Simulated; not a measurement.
Records of electronic-structure calculations.

### Photoemission of C(111) with F on 75 % of the top atoms and H on the rest

The cell holds 32 atoms: 3 F, 5 H and 24 C. Cell: a = 5.044 Å, b = 5.044 Å, c = 21.024 Å, α = 90.0°, β = 90.0°, γ = 60.0°. It derives from C. How the cell was made: terminated face; group: F; share of top atoms: 0.75; rest: H; oxygen in back bonds: 0; lower face: H.; then relaxed. Regions: ad, 4 atoms (3 F and 1 H); L1, 4 atoms (4 C); L2, 4 atoms (4 C); L3, 4 atoms (4 C); mid, 4 atoms (4 C); rest, 12 atoms (8 C and 4 H). Vacuum lies along c.

```
method                                                         : DFT, PBE, plane-wave PAW, default files, scalar-relativistic
program                                                        : unnamed code
settings of one run                                            : cutoff 420 eV, 6×6×1 k-mesh, Fermi-Dirac occupations, smearing width 0.02 eV, photon energies (21.2, 150, 900, 1486.7, 5414.7) eV, gaussian fwhm 0.15 eV, lorentzian fwhm at zero 0.05 eV, lorentzian slope 0.08 eV per eV, sample temperature 20 K, light unpolarised, analyser angle 54.7 deg from the beam (unpolarised) or the polarisation (linear), emission gaussian fwhm 0.8 eV, emission angle 75 deg from the normal, DOS method Gaussian, spectral half width 0.15 eV, supercell matrix ([2, 0, 0], [0, 2, 0], [0, 0, 1]), paw, dipole on, PAW set soft 2
cost                                                           : 3 runs, 6.6 min in all on 4 threads of Arm Neoverse V1, shared host (the runs of this entry)
notes                                                          : The program’s warnings: xc potential rough in thin density. Only the strongest levels a point were stored, too few to count surface states. The affinity uses the Kohn–Sham gap, which is too small, so the true affinity is lower and the true ionisation potential usually higher.
ionisation potential                                           : 7.20 eV (upper face; lower face 3.51 eV)
electron affinity (Kohn–Sham)                                  : 4.48 eV (slab's lowest empty level against the upper vacuum)
C core shifts among the listed atoms, from the last listed one : -0.20 to +1.14 eV
```

The valence top of C(111) with F on 75 % of the top atoms and H on the rest lies 7.20 eV (upper face; lower face 3.51 eV) below the vacuum and the lowest empty level 4.48 eV below the vacuum of the upper face. That empty level sits on the lower face (87 % of its weight), so it is a surface level and no edge of the bulk's conduction band; it lies 0.80 eV below the vacuum of that face.

[Logs are printed without paths, hosts, clocks, repeated set-up lines and the standing remarks that a program may print on its own settings, such as how far it seeks lower states.]

[Hosts, paths, dates, database ids (printed as entryN), source tags and the programs' standing remarks are cut or masked in the printed files.]

[Maps of the electrostatic potential energy from the program leave out the sawtooth potential of an applied field or a dipole correction, so their vacuum need not be flat; work functions include it.]
